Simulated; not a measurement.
# The perfect armchair TaS2 nanoribbon (N = 5, bare edges), part 3 of 4

Aim: is the armchair TaS2 nanoribbon (N = 5, bare edges) a metal or a semiconductor?

DFT PBE, plane waves, PAW; relaxation of a wire's period (the session's first sound run).

So far, conductance of the lead as this run defines it (G₀): step 3 (the wire at its relaxed period) 1.01.

## (6) With spin-orbit coupling

This step: DFT PBE, plane waves, fully relativistic PAW; bands of a perfect wire with spin-orbit coupling.

Spin-orbit coupling mixes the spins and splits bands that cross or touch without it, so it can open or close channels. Fully relativistic datasets take the place of the scalar ones. Against the first PBE run of this kind, the mesh along the wire has 9 points against 14.

Contents of input.yaml:

```yaml
crystal:
  lattice:
    - [13.68, 0.0, 0.0]
    - [0.0, 10.14, 0.0]
    - [0.0, 0.0, 5.7864412976]
  atoms:
    - { symbol: Ta, position: [0.276634795, 0.5, 0.057213241] }
    - { symbol: Ta, position: [0.5, 0.5, 0.007418683] }
    - { symbol: Ta, position: [0.723365205, 0.5, 0.057213241] }
    - { symbol: S, position: [0.260284255, 0.66891913, 0.321787208] }
    - { symbol: S, position: [0.260284255, 0.33108087, 0.321787208] }
    - { symbol: S, position: [0.5, 0.654131619, 0.332249479] }
    - { symbol: S, position: [0.5, 0.345868381, 0.332249479] }
    - { symbol: S, position: [0.739715745, 0.66891913, 0.321787208] }
    - { symbol: S, position: [0.739715745, 0.33108087, 0.321787208] }
    - { symbol: Ta, position: [0.376225224, 0.5, 0.48554128] }
    - { symbol: Ta, position: [0.623774776, 0.5, 0.48554128] }
    - { symbol: S, position: [0.375512926, 0.654293346, 0.822189454] }
    - { symbol: S, position: [0.375512926, 0.345706654, 0.822189454] }
    - { symbol: S, position: [0.624487074, 0.654293346, 0.822189454] }
    - { symbol: S, position: [0.624487074, 0.345706654, 0.822189454] }
kpoints:
  mp_grid: { grid: [1, 1, 9] }
  band_path: { path: ["Γ", Z], npoints: 50 }
scf:
  occupations: { method: fermi_dirac, width: 0.05 }
hamiltonian:
  xc: pbe
  pseudopotentials: { kind: paw_fr }
magnetization:
  noncollinear: true
  spin_orbit: true
```

The run is started by

```sh
dft run input.yaml --threads 4 --pin off --max-ram 16384MiB --backend cpu --events-out ev --progress --plain --runs-dir out
```

Numbers of over 12 decimals in the logs are rounded to 6 here.

What it wrote:

```text
[...]
non-collinear run that drives no moment, with spin-orbit: no starting moment large enough to seed its density (crystal.atoms[].spin), no starting occupations that ask for one, no magnetisation constraint and no magnetic field, so the semilocal B_xc is pinned to zero
Crystal: 15 atoms, lattice volume = 802.667 Å³
Basis set: ecut = 420 eV, 15683 PW (Γ)
[...]
k-point 0: bands = [... 121 lower, -0.4516, -0.3773, -0.3773, 0.1798, 0.1798, 0.9517, 0.9517, 1.2218, ... 27 higher]
  k-point 1: bands = [... 121 lower, -0.4607, -0.4062, -0.4062, 0.1961, 0.1961, 0.9840, 0.9840, 1.1786, ... 27 higher]
  k-point 2: bands = [... 121 lower, -0.5638, -0.3788, -0.3788, 0.1886, 0.1886, 0.9948, 0.9948, 1.1274, ... 27 higher]
  k-point 4: bands = [... 121 lower, -0.6405, -0.3156, -0.3156, -0.0614, -0.0614, 0.8892, 0.8892, 1.0530, ... 27 higher]
[key lines of the parts left out:]
SCF converged after 12 iterations
Magnetization: |M| = 0.0000 μB,  M = (+0.0000, +0.0000, +0.0000) μB
Free energy (F): -58805.572971 eV
Fermi energy:    0.126465 eV
```

Wall time 9.7 min (4 threads of Arm Neoverse V2, shared host); peak memory 9.1 GiB.

This step gave:

| Property | Result |
| --- | --- |
| energy at zero smearing | -58805.5505 eV |

Bands cross the Fermi level, as under PBE at the relaxed period, with no moment.

## (7) At a strained period, period over the relaxed period 1.03, k-mesh 1×1×11

This step: DFT PBE, plane waves, PAW; relaxation at a fixed period.

The period is set to 1.03 times the relaxed one and the atoms relax within it: strain changes bond lengths and angles, which shifts the bands against each other. Against the first PBE run of this kind, the mesh along the wire has 11 points against 14.

The cell differs from the one that the last finished run ended in (c 5.786 → 5.960 Å).

input.yaml, as its differences from that of step 6:

```diff
@@ -4,7 +4,7 @@
     - [0.0, 10.14, 0.0]
-    - [0.0, 0.0, 5.7864412976]
+    - [0.0, 0.0, 5.9600345365]
   atoms:
-    - { symbol: Ta, position: [0.276634795, 0.5, 0.057213241] }
+    - { symbol: Ta, position: [0.276634795, 0.5, 0.057213241], spin: 0.3 }
     - { symbol: Ta, position: [0.5, 0.5, 0.007418683] }
-    - { symbol: Ta, position: [0.723365205, 0.5, 0.057213241] }
+    - { symbol: Ta, position: [0.723365205, 0.5, 0.057213241], spin: 0.3 }
     - { symbol: S, position: [0.260284255, 0.66891913, 0.321787208] }
@@ -21,4 +21,6 @@
     - { symbol: S, position: [0.624487074, 0.345706654, 0.822189454] }
+magnetization:
+  spin_polarized: true
 kpoints:
-  mp_grid: { grid: [1, 1, 9] }
+  mp_grid: { grid: [1, 1, 11] }
   band_path: { path: ["Γ", Z], npoints: 50 }
@@ -28,5 +30,6 @@
   xc: pbe
-  pseudopotentials: { kind: paw_fr }
-magnetization:
-  noncollinear: true
-  spin_orbit: true
+relax:
+  max_steps: 40
+  f_tol: 0.02
+output:
+  stress: true
```

What it wrote:

```text
Warning: output.stress: scf.convergence.dr2_threshold = 1e-7 eV (the SCF's general default) is looser than the 1.5e-9 eV advised for a printed stress (1e-10 eV for each atom of the cell: 15). What an SCF threshold leaves in a stress goes as its square root, and in the free energy as the threshold itself, and one threshold admits the most on a small cell: [figures from the program's tests cut] Every solve of this run  [...]
[...]
Crystal: 15 atoms, lattice volume = 826.747 Å³
Basis set: ecut = 420 eV, 16151 PW (Γ), exchange–correlation on 192×144×80 points (8 copies of the dense FFT grid, shifted against one another)
Bands: 78, of which v1, the nominal top of the filled ones, is band 63 counted from 1 (62 counted from 0)
Symmetry: 4 space group operations
[...]
k-points: 6 of 11 (time reversal used)
[...]
Starting moments: Σ|m| = 0.6 μB on 2 of 15 sites
[...]
SCF iter   1: F=—  HF=-58698.062706 eV  |F-HF|=—  |Δ(HF+E_count)|=         —  Δρ=1.80e-2 (↑1.80e-2 ↓1.73e-2)  dr2=1.94e1  dr2_m=1.33e-2  M=0.104 μB ∫|m|=0.313 μB  β_m=0.30  ethr=3.10e-3  ⟨swp⟩=8.8  Hψ=4403  notcnv=0  defer=2
[...]
SCF iter  15: F=-58692.553891 eV  HF=-58692.553891 eV  |F-HF|=1.23e-8  |Δ(HF+E_count)|=   1.40e-7  Δρ=7.45e-7 (↑7.45e-7 ↓7.44e-7)  dr2=2.38e-8  dr2_m=1.41e-9  M=0.000 μB ∫|m|=0.001 μB  ethr=6.15e-11  ⟨swp⟩=3.0  Hψ=2124  notcnv=0
[...]
SCF 1 converged in 15 iterations: F = -58692.553891 eV  dr2 = 2.38e-8
[...]
relax step   1: F+E_penalty+E_count = -58692.55389062 eV  Δ(F+E_penalty+E_count) = +0.000e0 eV  max|allowed force component| = 5.907e-1 eV/Å  Δτ_max = 0.0000 Å  (15 SCF iters, dr2 threshold 1.00e-5 eV, accepted)
[...]
SCF iter   8: F=-58692.470569 eV  HF=-58692.470570 eV  |F-HF|=9.98e-7  |Δ(HF+E_count)|=   1.48e-6  Δρ=1.48e-5 (↑1.48e-5 ↓1.48e-5)  dr2=6.78e-6  dr2_m=3.55e-9  M=-0.003 μB ∫|m|=0.004 μB  ethr=1.74e-8  ⟨swp⟩=3.0  Hψ=3568  notcnv=0
[...]
SCF 2 converged in 8 iterations: F = -58692.470569 eV  dr2 = 6.78e-6
relax step   2: F+E_penalty+E_count = -58692.47056872 eV  Δ(F+E_penalty+E_count) = +8.332e-2 eV  max|allowed force component| = 9.476e-1 eV/Å  Δτ_max = 0.1539 Å  (8 SCF iters, dr2 threshold 2.18e-5 eV, rejected (line search))
SCF iter   1: F=—  HF=-58692.651460 eV  |F-HF|=—  |Δ(HF+E_count)|=         —  Δρ=2.68e-3 (↑2.61e-3 ↓2.68e-3)  dr2=2.70e-1  dr2_m=1.31e-3  M=-0.003 μB ∫|m|=0.016 μB  β_m=0.30  ethr=2.26e-3  ⟨swp⟩=4.0  Hψ=1932  notcnv=0  defer=72
[...]
SCF iter  14: F=-58692.619332 eV  HF=-58692.619332 eV  |F-HF|=1.24e-10  |Δ(HF+E_count)|=  7.86e-10  Δρ=1.34e-7 (↑1.34e-7 ↓1.31e-7)  dr2=4.11e-10  dr2_m=1.06e-10  M=-0.000 μB ∫|m|=0.000 μB  ethr=1.00e-12  ⟨swp⟩=1.0  Hψ=2377  notcnv=0
[...]
SCF 3 converged in 14 iterations: F = -58692.619332 eV  dr2 = 4.11e-10
relax step   3: F+E_penalty+E_count = -58692.61933179 eV  Δ(F+E_penalty+E_count) = -6.544e-2 eV  max|allowed force component| = 1.014e-1 eV/Å  Δτ_max = 0.0511 Å  (14 SCF iters, accepted)
[...]
relax step   4: F+E_penalty+E_count = -58692.62122131 eV  Δ(F+E_penalty+E_count) = -1.890e-3 eV  max|allowed force component| = 5.869e-2 eV/Å  Δτ_max = 0.0051 Å  (6 SCF iters, dr2 threshold 6.43e-7 eV, accepted)
[...]
relax step   5: F+E_penalty+E_count = -58692.61957988 eV  Δ(F+E_penalty+E_count) = +1.641e-3 eV  max|allowed force component| = 1.314e-1 eV/Å  Δτ_max = 0.0141 Å  (8 SCF iters, rejected (line search))
SCF iter   1: F=—  HF=-58692.622664 eV  |F-HF|=—  |Δ(HF+E_count)|=         —  Δρ=2.48e-4 (↑2.43e-4 ↓2.48e-4)  dr2=2.55e-3  dr2_m=8.90e-6  M=-0.000 μB ∫|m|=0.001 μB  β_m=0.65  ethr=1.97e-5  ⟨swp⟩=2.0  Hψ=1764  notcnv=0  defer=80
[...]
SCF iter   8: F=-58692.622209 eV  HF=-58692.622209 eV  |F-HF|=2.18e-11  |Δ(HF+E_count)|=   2.55e-9  Δρ=5.77e-7 (↑5.69e-7 ↓5.77e-7)  dr2=1.26e-8  dr2_m=6.23e-12  M=-0.000 μB ∫|m|=0.000 μB  ethr=7.46e-11  ⟨swp⟩=2.0  Hψ=2993  notcnv=0
[...]
SCF 6 converged in 8 iterations: F = -58692.622209 eV  dr2 = 1.26e-8
relax step   6: F+E_penalty+E_count = -58692.62220921 eV  Δ(F+E_penalty+E_count) = -9.879e-4 eV  max|allowed force component| = 1.870e-2 eV/Å  Δτ_max = 0.0060 Å  (8 SCF iters, accepted)
[...]
the search or the solves at the SCF's close seem to have found levels that the self-consistency loop had missed (the run counts 1). By its estimate they hold under 1e-12 electrons; where the run keeps them, the occupations were computed again with them
[...]
SCF converged after 8 iterations
Magnetization: -0.0000 μB (62.5000 up, 62.5000 down)
Absolute magnetization: 0.0000 μB (∫|ρ↑−ρ↓|, with the PAW one-centre terms)
[...]
Per-site moments (μB) at R_I (Å): [(-3.6628398795501883e-7, 0.951749), (-6.078256739889828e-7, 1.018156), (-3.6628398797402614e-7, 0.951749), (-2.8019578577731276e-7, 0.951749), (-2.801957858103928e-7, 0.951749), (1.0061011128711512e-7, 1.017138), (1.0061011130856985e-7, 1.017138), (-2.8019578577934373e-7, 0.951749), (-2.8019578582591874e-7, 0.951749), (-1.3574092255059548e-6, 1.017138), (-1.357409225550289e-6, 1.017138), (7.584172086027456e-8, 1.026062), (7.584172083547951e-8, 1.026062), (7.584172084973796e-8, 1.026062), (7.584172083143793e-8, 1.026062)]
Free energy (F): -58692.622209 eV
[...]
Internal energy: -58692.577551 eV  (E = F + TS)
E sigma→0 (E₀):  -58692.599880 eV
Entropy (-TS):   -0.044658 eV (-2.977 meV/atom)
Fermi energy:    0.015876 eV
[...]
--- Forces (eV/Å), atoms counted from 1 ---
  atom   1  Ta    -0.00147001    -0.00000000     0.00356699
  atom   2  Ta    -0.00000000     0.00000000     0.01869276
  atom   3  Ta     0.00147001    -0.00000000     0.00356699
  atom   4  S     -0.00032732    -0.00130164    -0.00086914
  atom   5  S     -0.00032732     0.00130164    -0.00086914
  atom   6  S     -0.00000000     0.00431477    -0.00221451
  atom   7  S      0.00000000    -0.00431477    -0.00221451
  atom   8  S      0.00032732    -0.00130164    -0.00086914
  atom   9  S      0.00032732     0.00130164    -0.00086914
  atom  10  Ta     0.00080194    -0.00000000    -0.01140366
  atom  11  Ta    -0.00080194     0.00000000    -0.01140366
  atom  12  S     -0.00182292     0.00399479     0.00119447
  atom  13  S     -0.00182292    -0.00399479     0.00119447
  atom  14  S      0.00182292     0.00399479     0.00119447
  atom  15  S      0.00182292    -0.00399479     0.00119447
  max |Σ_I F_I| component: 1.08e-4 eV/Å
--- Stress (GPa, compression-positive) ---
        0.007864      -0.000000       0.000000
       -0.000000       0.071712      -0.000000
        0.000000      -0.000000      -1.495250
  P = ⅓ Tr σ = -0.4719 GPa (-4.719 kbar)
--- Band table (eV; the first three rows and the last of 12) ---
  k-point 0 ↑: bands = [... 59 lower, -0.8161, -0.6042, -0.5992, 0.0784, 0.8166, 0.9934, 1.3521, 1.5066, ... 11 higher]
  k-point 1 ↑: bands = [... 59 lower, -0.8268, -0.6322, -0.5946, 0.0872, 0.8523, 0.9655, 1.3702, 1.4790, ... 11 higher]
  k-point 2 ↑: bands = [... 59 lower, -0.8532, -0.7115, -0.5679, 0.0874, 0.9084, 0.9415, 1.4065, 1.4105, ... 11 higher]
  k-point 5 ↓: bands = [... 59 lower, -0.8658, -0.8190, -0.4844, -0.1650, 0.7393, 0.9961, 1.4698, 1.4849, ... 11 higher]
--- Relaxed structure (6 steps of the walk, 4 accepted, 0 SCFs on fresh bases) ---
  F+E_penalty+E_count = -58692.62220921 eV   max|allowed force component| = 1.870e-2 eV/Å
  atoms:
    - { symbol: Ta, position: [0.279696, 0.5, 0.061053] }
    - { symbol: Ta, position: [0.500000, 0.5, 0.011430] }
    - { symbol: Ta, position: [0.720304, 0.5, 0.061053] }
    - { symbol: S, position: [0.263583, 0.668357, 0.318839] }
    - { symbol: S, position: [0.263583, 0.331643, 0.318839] }
    - { symbol: S, position: [0.500000, 0.653253, 0.333184] }
    - { symbol: S, position: [0.500000, 0.346747, 0.333184] }
    - { symbol: S, position: [0.736417, 0.668357, 0.318839] }
    - { symbol: S, position: [0.736417, 0.331643, 0.318839] }
    - { symbol: Ta, position: [0.377245, 0.5, 0.487439] }
    - { symbol: Ta, position: [0.622755, 0.5, 0.487439] }
    - { symbol: S, position: [0.375735, 0.653121, 0.820799] }
    - { symbol: S, position: [0.375735, 0.346879, 0.820799] }
    - { symbol: S, position: [0.624265, 0.653121, 0.820799] }
    - { symbol: S, position: [0.624265, 0.346879, 0.820799] }
```

Elapsed: 3.5 min, on 4 threads; peak memory 3.9 GiB; 13 min of CPU time.

The steps of the relaxation:

| step | energy less that of the first step (eV) | largest force component (eV/Å) |
| --- | --- | --- |
| 1 | 0.0000 | 0.5907 |
| 2 | 0.0833 | 0.9476 |
| 3 | -0.0654 | 0.1014 |
| 4 | -0.0673 | 0.0587 |
| 5 | -0.0657 | 0.1314 |
| 6 | -0.0683 | 0.0187 |

Relaxation steps 2, 5 were tried and not accepted.

The run keeps the 4 symmetry operations that it works with, so distortions that break them were not tested.

The atoms that moved most (Å):

| atom | dx | dy | dz | length |
| --- | --- | --- | --- | --- |
| S5 | 0.045 | 0.006 | -0.018 | 0.049 |
| S4 | 0.045 | -0.006 | -0.018 | 0.049 |
| S9 | -0.045 | 0.006 | -0.018 | 0.049 |
| S8 | -0.045 | -0.006 | -0.018 | 0.049 |
| Ta1 | 0.042 | 0.000 | 0.023 | 0.048 |
| Ta3 | -0.042 | 0.000 | 0.023 | 0.048 |
| Ta2 | 0.000 | 0.000 | 0.024 | 0.024 |
| Ta11 | -0.014 | 0.000 | 0.011 | 0.018 |

Final coordinates:

```xyz
15
Lattice="13.6800 0.0000 0.0000 0.0000 10.1400 0.0000 0.0000 0.0000 5.9600" Properties=species:S:1:pos:R:3
Ta    3.8262    5.0700    0.3639
Ta    6.8400    5.0700    0.0681
Ta    9.8538    5.0700    0.3639
S     3.6058    6.7771    1.9003
S     3.6058    3.3629    1.9003
S     6.8400    6.6240    1.9858
S     6.8400    3.5160    1.9858
S    10.0742    6.7771    1.9003
S    10.0742    3.3629    1.9003
Ta    5.1607    5.0700    2.9052
Ta    8.5193    5.0700    2.9052
S     5.1401    6.6226    4.8920
S     5.1401    3.5174    4.8920
S     8.5399    6.6226    4.8920
S     8.5399    3.5174    4.8920
```

Numbers from this step:

| Property | Result |
| --- | --- |
| energy at zero smearing | -58692.5999 eV |

Bands cross the Fermi level, as under PBE at the relaxed period, with no moment.

## (8) At a strained period, period over the relaxed period 1.06, k-mesh 1×1×10

The period is set to 1.06 times the relaxed one and the atoms relax within it: strain changes bond lengths and angles, which shifts the bands against each other. Against the first PBE run of this kind, the mesh along the wire has 10 points against 14.

The cell differs from the one that the last finished run ended in (c 5.960 → 6.134 Å).

input.yaml, as its differences from that of step 7:

```diff
@@ -4,3 +4,3 @@
     - [0.0, 10.14, 0.0]
-    - [0.0, 0.0, 5.9600345365]
+    - [0.0, 0.0, 6.1336277754]
   atoms:
@@ -24,3 +24,3 @@
 kpoints:
-  mp_grid: { grid: [1, 1, 11] }
+  mp_grid: { grid: [1, 1, 10] }
   band_path: { path: ["Γ", Z], npoints: 50 }
```

What it wrote:

```text
[...]
Crystal: 15 atoms, lattice volume = 850.827 Å³
Basis set: ecut = 420 eV, 16633 PW (Γ), exchange–correlation on 192×144×90 points (8 copies of the dense FFT grid, shifted against one another)
Bands: 78, of which v1, the nominal top of the filled ones, is band 63 counted from 1 (62 counted from 0)
[...]
- { symbol: S, position: [0.733416, 0.332401, 0.315858] }
    - { symbol: Ta, position: [0.378108, 0.5, 0.489083] }
    - { symbol: Ta, position: [0.621892, 0.5, 0.489083] }
    - { symbol: S, position: [0.375837, 0.651989, 0.819697] }
    - { symbol: S, position: [0.375837, 0.348011, 0.819697] }
    - { symbol: S, position: [0.624163, 0.651989, 0.819697] }
    - { symbol: S, position: [0.624163, 0.348011, 0.819697] }
[key lines of the parts left out:]
SCF converged after 6 iterations
Magnetization: -0.0000 μB (62.5000 up, 62.5000 down)
Free energy (F): -58692.296114 eV
Fermi energy:    -0.093207 eV
P = ⅓ Tr σ = -0.9134 GPa (-9.134 kbar)
```

The job ended after 3.6 min (4 threads; peak memory 4 GiB).

Step by step:

| step | energy less that of the first step (eV) | largest force component (eV/Å) |
| --- | --- | --- |
| 1 | 0.0000 | 1.0726 |
| 2 | -0.0091 | 1.2573 |
| 3 | -0.2384 | 0.2097 |
| 4 | -0.2078 | 0.6750 |
| 5 | -0.2498 | 0.0295 |
| 6 | -0.2499 | 0.0272 |
| 7 | -0.2501 | 0.0057 |

Relaxation step 4 was tried and not accepted.

The run keeps the 4 symmetry operations that it works with, so distortions that break them were not tested.

The atoms that moved most (Å):

| atom | dx | dy | dz | length |
| --- | --- | --- | --- | --- |
| S8 | -0.086 | -0.013 | -0.036 | 0.094 |
| S9 | -0.086 | 0.013 | -0.036 | 0.094 |
| S4 | 0.086 | -0.013 | -0.036 | 0.094 |
| S5 | 0.086 | 0.013 | -0.036 | 0.094 |
| Ta3 | -0.080 | 0.000 | 0.042 | 0.090 |
| Ta1 | 0.080 | 0.000 | 0.042 | 0.090 |
| Ta2 | 0.000 | 0.000 | 0.050 | 0.050 |
| Ta10 | 0.026 | 0.000 | 0.022 | 0.034 |

Final coordinates:

```xyz
15
Lattice="13.6800 0.0000 0.0000 0.0000 10.1400 0.0000 0.0000 0.0000 6.1336" Properties=species:S:1:pos:R:3
Ta    3.8640    5.0700    0.3930
Ta    6.8400    5.0700    0.0958
Ta    9.8160    5.0700    0.3930
S     3.6469    6.7695    1.9374
S     3.6469    3.3705    1.9374
S     6.8400    6.6160    2.0523
S     6.8400    3.5240    2.0523
S    10.0331    6.7695    1.9374
S    10.0331    3.3705    1.9374
Ta    5.1725    5.0700    2.9999
Ta    8.5075    5.0700    2.9999
S     5.1415    6.6112    5.0277
S     5.1415    3.5288    5.0277
S     8.5385    6.6112    5.0277
S     8.5385    3.5288    5.0277
```

This step gave:

```yaml
energy_at_zero_smearing: -58692.2740 eV
```

Bands cross the Fermi level, as under PBE at the relaxed period, with no moment.

(Part 3 of 4 ends here.)

[Logs are printed without paths, hosts, clocks, repeated set-up lines and the standing remarks that a program may print on its own settings, such as how far it seeks lower states.]

[Hosts, paths, dates, database ids (printed as entryN), source tags and the programs' standing remarks are cut or masked in the printed files.]
